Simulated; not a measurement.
# Metal on semiconductor: SiC/Be2C/Cd, part 5 of 6

Is SiC/Be2C/Cd a contact for electrons or for holes? The semiconductor is SiC zinc blende(111), undoped, with its far face capped by hydrogen, and the metal is Cd hcp(0001), with Be2C fluorite(111) between them (whole trilayers). After relaxation the nearest pair at the metal is Cd–Be at 3.55 Å, at a slant, too long for a bond. The common net has a side of 3.097 Å, which strains the semiconductor by +0.0 %, the layer between by +1.1 % and the metal by +2.2 %, against typed lattice constants near PBE's. The first steps treat the bulk crystals alone.

PBE DFT, plane waves, PAW files (the session's first sound run).

So far. Step 4 (Relaxation): The largest force component on a free atom ends at 0.0035 eV/Å. At one or more of this run's solves the program warned of density in the dipole ramp over its bound, where dipole, forces and levels can be off. Step 5 (T(E) from the semiconductor into the metal, atomic …): The semiconductor's channels close between -1.00 and +0.45 eV. In the worse lead the potential repeats within 17 meV, which the program lets pass.

### 6. T(E) from the semiconductor into the metal, atomic planes in the barrier 9, gap between the electrodes 11.51 Å

Level of this step: PBE DFT, plane waves, PAW files; ballistic transmission by layer matching between semi-infinite leads.

System of this step: SiC/Be2C/Cd. The cell holds 36 atoms: 10 C, 7 Si, 6 Be, 12 Cd and 1 H. Its edges and angles: a = 3.097 Å, b = 3.097 Å, c = 73.648 Å, α = 90.0°, β = 90.0°, γ = 120.0°. Regions: left electrode, 14 atoms (7 C and 7 Si); barrier, 9 atoms (6 Be and 3 C); right electrode, 12 atoms (12 Cd). Vacuum lies along c.

A thicker layer between them.

input.yaml

```yaml
crystal:
  lattice:
    - [3.097, 0.0, 0.0]
    - [-1.5485, 2.6820806755, 0.0]
    - [0.0, 0.0, 73.648265145]
  atoms:
    - { symbol: C, position: [0.66666667, 0.33333333, 0.1099822241] }
    - { symbol: Si, position: [0.0, 0.0, 0.1185650377] }
    - { symbol: C, position: [0.0, 0.0, 0.1443166707] }
    - { symbol: Si, position: [0.33333333, 0.66666667, 0.1528994844] }
    - { symbol: C, position: [0.33333333, 0.66666667, 0.1786511174] }
    - { symbol: Si, position: [0.66666667, 0.33333333, 0.187233931] }
    - { symbol: C, position: [0.66666667, 0.33333333, 0.212985564] }
    - { symbol: Si, position: [0.0, 0.0, 0.2215683777] }
    - { symbol: C, position: [0.0, 0.0, 0.2473200107] }
    - { symbol: Si, position: [0.33333333, 0.66666667, 0.2559028243] }
    - { symbol: C, position: [0.33333333, 0.66666667, 0.2816544574] }
    - { symbol: Si, position: [0.66666667, 0.33333333, 0.290237271] }
    - { symbol: C, position: [0.66666667, 0.33333333, 0.3161135307] }
    - { symbol: Si, position: [0.0, 0.0, 0.3244230025] }
    - { symbol: Be, position: [0.33333333, 0.66666667, 0.3563770281] }
    - { symbol: C, position: [0.66666667, 0.33333333, 0.3639922384] }
    - { symbol: Be, position: [0.0, 0.0, 0.3719699496] }
    - { symbol: Be, position: [0.66666667, 0.33333333, 0.3897882127] }
    - { symbol: C, position: [0.0, 0.0, 0.3980005702] }
    - { symbol: Be, position: [0.33333333, 0.66666667, 0.4064232979] }
    - { symbol: Be, position: [0.0, 0.0, 0.4239655967] }
    - { symbol: C, position: [0.33333333, 0.66666667, 0.4322380666] }
    - { symbol: Be, position: [0.66666667, 0.33333333, 0.4390930263] }
    - { symbol: Cd, position: [0.0, 0.0, 0.4806579503] }
    - { symbol: Cd, position: [0.33333333, 0.66666667, 0.5185763951] }
    - { symbol: Cd, position: [0.0, 0.0, 0.5541258685] }
    - { symbol: Cd, position: [0.33333333, 0.66666667, 0.5931067313] }
    - { symbol: Cd, position: [0.0, 0.0, 0.6320875941] }
    - { symbol: Cd, position: [0.33333333, 0.66666667, 0.6710684568] }
    - { symbol: Cd, position: [0.0, 0.0, 0.7100493196] }
    - { symbol: Cd, position: [0.33333333, 0.66666667, 0.7490301824] }
    - { symbol: Cd, position: [0.0, 0.0, 0.7880110452] }
    - { symbol: Cd, position: [0.33333333, 0.66666667, 0.826991908] }
    - { symbol: Cd, position: [0.0, 0.0, 0.8659727707] }
    - { symbol: Cd, position: [0.33333333, 0.66666667, 0.9049536335] }
    - { symbol: H, position: [0.66666667, 0.33333333, 0.0950463665] }
kpoints:
  mp_grid: { grid: [12, 12, 1] }
scf:
  occupations: { method: fermi_dirac, width: 0.1 }
  max_iter: 150
hamiltonian:
  xc: pbe
efield:
  axis: 3
  dipole_correction: true
output:
  transmission:
    kmesh: [18, 18]
    e_range: [-2.5, 2.5]
    de: 0.05
    leads: [[5, 7], [29, 31]]
  dos: { projected: true, e_range: [-6, 5], de: 0.05 }
  write_potential: true
  write_density: true
  volumetric_format: npy
```

On the command line:

```console
dft run input.yaml --threads 4 --pin off --max-ram 16384MiB --backend cpu --events-out ev --progress --plain --runs-dir out
```

Numbers of over 12 decimals in the logs are rounded to 6 here.

The log of the run:

```text
[...]
Crystal: 36 atoms, lattice volume = 611.752 Å³
Basis set: ecut = 420 eV, 11911 PW (Γ)
Bands: 197, of which v1, the nominal top of the filled ones, is band 161 counted from 1 (160 counted from 0)
Symmetry: 6 space group operations
[...]
k-points: 19 of 144 (time reversal used)
[...]
SCF iter   1: F=—  HF=-106588.199805 eV  |F-HF|=—  |Δ(HF+E_count)|=         —  Δρ=4.06e-3  dr2=6.65e0  ethr=1.77e-3  p=-0.066 e·Å  D=-1.94e-2 V/Å  ΔV_dip=1.43 eV  dr2_dipole=3.77e0  V_vac-E_F(+/−)=3.48/2.10 eV  ⟨swp⟩=7.4  Hψ=15950  notcnv=0  defer=231
[...]
SCF iter  14: F=-106588.094749 eV  HF=-106588.094749 eV  |F-HF|=6.56e-8  |Δ(HF+E_count)|=   4.35e-8  Δρ=1.43e-6  dr2=6.16e-8  ethr=3.12e-11  p=-0.025 e·Å  D=-7.35e-3 V/Å  ΔV_dip=0.54 eV  dr2_dipole=1.83e-8  V_vac-E_F(+/−)=3.75/3.26 eV  ⟨swp⟩=15.6  Hψ=18216  notcnv=0
[...]
SCF 1 converged in 14 iterations: F = -106588.094749 eV  dr2 = 6.16e-8
[...]
transmission: 222 of 2220 steps passed
transmission: 444 of 2220 steps passed
[...]
transmission: 2220 of 2220 steps passed
[...]
SCF converged after 14 iterations
Free energy (F): -106588.094749 eV
[...]
Internal energy: -106587.899529 eV  (E = F + TS)
E sigma→0 (E₀):  -106587.997139 eV
Entropy (-TS):   -0.195220 eV (-5.423 meV/atom)
Fermi energy:    8.809270 eV
Dipole field:    D = -0.007244 V/Å  (p = -0.024491 e·Å, saw-weighted, corrected)
Work function:   Φ+ = 3.7415 eV (in doubt: plateau slope 3.9e-1 eV/Å)   Φ− = 3.2610 eV (in doubt: plateau slope 1.1e-2 eV/Å)
[...]
--- Band table (eV; the first three rows and the last of 19) ---
  k-point 0: bands = [... 157 lower, 7.9068, 8.1512, 8.1512, 8.3554, 8.7880, 8.7880, 9.2995, 9.9574, ... 32 higher]
  k-point 1: bands = [... 157 lower, 7.8332, 7.8522, 7.8942, 8.2815, 8.5147, 8.6286, 9.4466, 9.9625, ... 32 higher]
  k-point 2: bands = [... 157 lower, 7.4199, 7.6154, 7.6263, 8.1733, 8.1784, 8.9797, 9.7464, 9.9915, ... 32 higher]
  k-point 18: bands = [... 157 lower, 9.0986, 9.2225, 9.3375, 9.3423, 9.4104, 9.6679, 9.6911, 9.6968, ... 32 higher]
--- Transmission ---
  basis      : 73 plane waves across, 60 finite elements along
  points     : 37, standing for a mesh of 18 x 18
[...]
channels       : 0.000000e0 a spin
[...]
slowest decay  : 0.1654 /Å at (0.5000, 0.0000)
[...]
channels       : 7.561728e-1 a spin
[...]
slowest decay  : 0.0269 /Å at (0.4444, 0.0000)
  junction   : crystal 0 to crystal 1, 16.95 to 50.86 Å
    transmission   : 0.000000e0 a spin
[...]
```

It took 7.2 min on 4 threads of Arm Neoverse N1, shared host; peak memory 4 GiB.

Numbers from this step:

```yaml
free_energy: -106588.0947 eV
fermi_energy: 8.809 eV
potential_step_in_the_lower_lead: 17.3 meV
potential_step_in_the_upper_lead: 14.7 meV
```

One spin. Transmission, zone mean against energy, zero at the Fermi level:

```csv
energy (eV),"transmission, zone mean"
-2.400,0.284
-2.200,0.138
-2.000,0.112
-1.800,0.101
-1.750,0.114
-1.600,0.0628
-1.400,0.0748
-1.300,0.100
-1.200,0.0642
-1.000,0.00932
-0.800,0
-0.600,0
-0.400,0
-0.200,0
0.000,0
0.200,0
0.400,0
0.600,2.2e-4
0.800,7.6e-4
1.000,0.00123
1.200,0.00257
1.400,0.00606
1.600,0.00991
1.800,0.0181
2.000,0.0379
2.200,0.0586
2.250,0.0600
2.400,0.0569
```

One spin. Table of open channels, zone mean by energy, zero at the Fermi level:

| energy (eV) | lower lead | upper lead |
| --- | --- | --- |
| -2.400 | 1.41 | 0.781 |
| -2.200 | 1.32 | 0.744 |
| -2.000 | 1.05 | 0.790 |
| -1.800 | 0.75 | 0.781 |
| -1.600 | 0.583 | 0.799 |
| -1.400 | 0.435 | 0.762 |
| -1.200 | 0.269 | 0.818 |
| -1.000 | 0.0648 | 0.762 |
| -0.800 | 0 | 0.781 |
| -0.600 | 0 | 0.762 |
| -0.400 | 0 | 0.688 |
| -0.200 | 0 | 0.664 |
| 0.000 | 0 | 0.756 |
| 0.200 | 0 | 0.904 |
| 0.400 | 0 | 0.910 |
| 0.600 | 0.0278 | 0.855 |
| 0.800 | 0.0648 | 1.11 |
| 1.000 | 0.120 | 1.06 |
| 1.200 | 0.176 | 1.13 |
| 1.400 | 0.213 | 1.17 |
| 1.600 | 0.306 | 1.13 |
| 1.800 | 0.343 | 1.30 |
| 2.000 | 0.398 | 1.23 |
| 2.200 | 0.528 | 1.29 |
| 2.400 | 0.602 | 1.35 |

Projected DOS an atom over height of the atomic layer and energy from the Fermi level. Layers: H C Si C Si C Si C Si C Si C Si C Si Be C Be Be C Be Be C Be Cd Cd Cd Cd Cd Cd Cd Cd Cd Cd Cd Cd; projections on atoms miss part of the total, and the computed bands can run out at the top of the range; a column is the mean of 3 neighbouring layers, the last of those left over.

Ten even steps from '0' (0.000 states/eV) to '9' (0.643 states/eV), each cell a mean:
```
445440010000
444440000000
345440000000
222230000000
122230000000
011120001111
011110001111
000010002222
000020002222
000020002222
000041001111
000022112222
221213332222
364525443333
496845353333
596955363334
597964344444
497873433333
486875753333
565763433343
444553333332
754554442222
```
Columns: height of the atomic layer (Å) from 7.94 to 63.8 (not evenly spaced); rows upwards: energy from the Fermi level (eV) from -6 to 5.

The semiconductor's channels close between -1.00 and +0.45 eV. In the worse lead the potential repeats within 17 meV, which the program lets pass. At one or more of this run's solves the program warned of density in the dipole ramp over its bound, where dipole, forces and levels can be off.

### 7. T(E) from the semiconductor into the metal, atomic planes in the barrier 12, gap between the electrodes 14.02 Å

System of this step: SiC/Be2C/Cd. The cell holds 39 atoms: 11 C, 7 Si, 8 Be, 12 Cd and 1 H. Cell: a = 3.097 Å, b = 3.097 Å, c = 76.165 Å, α = 90.0°, β = 90.0°, γ = 120.0°. Regions: left electrode, 14 atoms (7 C and 7 Si); barrier, 12 atoms (8 Be and 4 C); right electrode, 12 atoms (12 Cd). Vacuum lies along c.

A thicker layer between them.

input.yaml

```yaml
crystal:
  lattice:
    - [3.097, 0.0, 0.0]
    - [-1.5485, 2.6820806755, 0.0]
    - [0.0, 0.0, 76.1653701855]
  atoms:
    - { symbol: C, position: [0.66666667, 0.33333333, 0.1063475433] }
    - { symbol: Si, position: [0.0, 0.0, 0.114646713] }
    - { symbol: C, position: [0.0, 0.0, 0.1395473088] }
    - { symbol: Si, position: [0.33333333, 0.66666667, 0.1478464785] }
    - { symbol: C, position: [0.33333333, 0.66666667, 0.1727470743] }
    - { symbol: Si, position: [0.66666667, 0.33333333, 0.181046244] }
    - { symbol: C, position: [0.66666667, 0.33333333, 0.2059468398] }
    - { symbol: Si, position: [0.0, 0.0, 0.2142460095] }
    - { symbol: C, position: [0.0, 0.0, 0.2391466053] }
    - { symbol: Si, position: [0.33333333, 0.66666667, 0.2474457751] }
    - { symbol: C, position: [0.33333333, 0.66666667, 0.2723463708] }
    - { symbol: Si, position: [0.66666667, 0.33333333, 0.2806455406] }
    - { symbol: C, position: [0.66666667, 0.33333333, 0.3056666444] }
    - { symbol: Si, position: [0.0, 0.0, 0.3137015056] }
    - { symbol: Be, position: [0.33333333, 0.66666667, 0.344599518] }
    - { symbol: C, position: [0.66666667, 0.33333333, 0.3519630617] }
    - { symbol: Be, position: [0.0, 0.0, 0.3596771264] }
    - { symbol: Be, position: [0.66666667, 0.33333333, 0.3769065333] }
    - { symbol: C, position: [0.0, 0.0, 0.3848474897] }
    - { symbol: Be, position: [0.33333333, 0.66666667, 0.3929918641] }
    - { symbol: Be, position: [0.0, 0.0, 0.4099544268] }
    - { symbol: C, position: [0.33333333, 0.66666667, 0.4178953832] }
    - { symbol: Be, position: [0.66666667, 0.33333333, 0.4260397575] }
    - { symbol: Be, position: [0.33333333, 0.66666667, 0.4430023203] }
    - { symbol: C, position: [0.66666667, 0.33333333, 0.4510014025] }
    - { symbol: Be, position: [0.0, 0.0, 0.4576298202] }
    - { symbol: Cd, position: [0.33333333, 0.66666667, 0.4978211111] }
    - { symbol: Cd, position: [0.66666667, 0.33333333, 0.5344864311] }
    - { symbol: Cd, position: [0.33333333, 0.66666667, 0.5688610693] }
    - { symbol: Cd, position: [0.66666667, 0.33333333, 0.6065536967] }
    - { symbol: Cd, position: [0.33333333, 0.66666667, 0.6442463241] }
    - { symbol: Cd, position: [0.66666667, 0.33333333, 0.6819389514] }
    - { symbol: Cd, position: [0.33333333, 0.66666667, 0.7196315788] }
    - { symbol: Cd, position: [0.66666667, 0.33333333, 0.7573242062] }
    - { symbol: Cd, position: [0.33333333, 0.66666667, 0.7950168336] }
    - { symbol: Cd, position: [0.66666667, 0.33333333, 0.832709461] }
    - { symbol: Cd, position: [0.33333333, 0.66666667, 0.8704020883] }
    - { symbol: Cd, position: [0.66666667, 0.33333333, 0.9080947157] }
    - { symbol: H, position: [0.66666667, 0.33333333, 0.0919052843] }
kpoints:
  mp_grid: { grid: [12, 12, 1] }
scf:
  occupations: { method: fermi_dirac, width: 0.1 }
  max_iter: 150
hamiltonian:
  xc: pbe
efield:
  axis: 3
  dipole_correction: true
output:
  transmission:
    kmesh: [18, 18]
    e_range: [-2.5, 2.5]
    de: 0.05
    leads: [[5, 7], [32, 34]]
  dos: { projected: true, e_range: [-6, 5], de: 0.05 }
  write_potential: true
  write_density: true
  volumetric_format: npy
```

The log of the run:

```text
[...]
Crystal: 39 atoms, lattice volume = 632.660 Å³
Basis set: ecut = 420 eV, 12291 PW (Γ)
Bands: 204, of which v1, the nominal top of the filled ones, is band 165 counted from 1 (164 counted from 0)
Symmetry: 6 space group operations
[...]
k-points: 19 of 144 (time reversal used)
[...]
points     : 37, standing for a mesh of 18 x 18
[...]
channels       : 0.000000e0 a spin
[...]
slowest decay  : 0.1662 /Å at (0.5000, 0.0000)
[...]
channels       : 7.561728e-1 a spin
[...]
slowest decay  : 0.0268 /Å at (0.4444, 0.0000)
  junction   : crystal 0 to crystal 1, 16.95 to 53.38 Å
    transmission   : 0.000000e0 a spin
[...]
[key lines of the parts left out:]
SCF converged after 14 iterations
Free energy (F): -107025.259158 eV
Fermi energy:    8.822687 eV
Dipole field:    D = -0.006850 V/Å  (p = -0.023950 e·Å, saw-weighted, corrected)
Work function:   Φ+ = 3.7012 eV (in doubt: plateau slope 6.3e-1 eV/Å)   Φ− = 3.2678 eV (in doubt: plateau slope 1.3e-2 eV/Å)
```

Elapsed: 8.1 min, on 4 threads; peak memory 4.3 GiB; 32 min of CPU time.

The semiconductor's channels close between -1.00 and +0.45 eV. In the worse lead the potential repeats within 17 meV, which the program lets pass. At one or more of this run's solves the program warned of density in the dipole ramp over its bound, where dipole, forces and levels can be off.

### 8. Comparing the runs

Times are for 4 threads of Arm Neoverse N1, shared host. Results by setting:

```
no.  gap between the electrodes (Å)  potential step in the lower lead (meV)     time  memory (GiB)
  1                            8.99                                    16.8  6.2 min           3.8
  2                           11.51                                    17.3  7.2 min           4.0
  3                           14.02                                    17.4  8.1 min           4.3
```

The runs together. Transmission, zone mean against energy, zero at the Fermi level:

```csv
energy (eV),8.99,11.51,14.02
-2.50,0.121,0.349,0.205
-2.45,0.164,0.330,0.246
-2.35,0.106,0.220,0.356
-2.25,0.121,0.150,0.343
-2.15,0.137,0.144,0.324
-2.10,0.104,0.125,0.294
-1.95,0.0918,0.0894,0.156
-1.90,0.129,0.0807,0.141
-1.80,0.108,0.101,0.128
-1.70,0.105,0.0722,0.0938
-1.55,0.0877,0.0653,0.0779
-1.40,0.0641,0.0748,0.0584
-1.30,0.0591,0.100,0.0476
-1.15,0.0428,0.0461,0.0511
-1.00,0.00305,0.00932,0.00796
-0.90,0,0,0
-0.75,0,0,0
-0.60,0,0,0
-0.45,0,0,0
-0.35,0,0,0
-0.20,0,0,0
-0.05,0,0,0
0.00,0,0,0
0.05,0,0,0
0.20,0,0,0
0.35,0,0,0
0.45,1.2e-4,3.9e-5,1.0e-5
0.60,9.2e-4,2.2e-4,8.5e-5
0.75,0.00232,6.5e-4,2.5e-4
0.90,0.00324,0.00101,4.3e-4
1.00,0.00361,0.00123,5.7e-4
1.15,0.00645,0.00215,0.00117
1.30,0.0103,0.00367,0.00234
1.40,0.0149,0.00606,0.00391
1.55,0.0197,0.00850,0.00575
1.70,0.0297,0.0141,0.0127
1.80,0.0323,0.0181,0.0219
1.95,0.0412,0.0326,0.0514
2.10,0.0470,0.0498,0.0500
2.25,0.0558,0.0600,0.0457
2.35,0.0665,0.0561,0.0505
2.45,0.0772,0.0521,0.0470
2.50,0.0709,0.0447,0.0388
```

(Part 5 of 6 ends here.)

[Logs are printed without paths, hosts, clocks, repeated set-up lines and the standing remarks that a program may print on its own settings, such as how far it seeks lower states.]

[Hosts, paths, dates, database ids (printed as entryN), source tags and the programs' standing remarks are cut or masked in the printed files.]
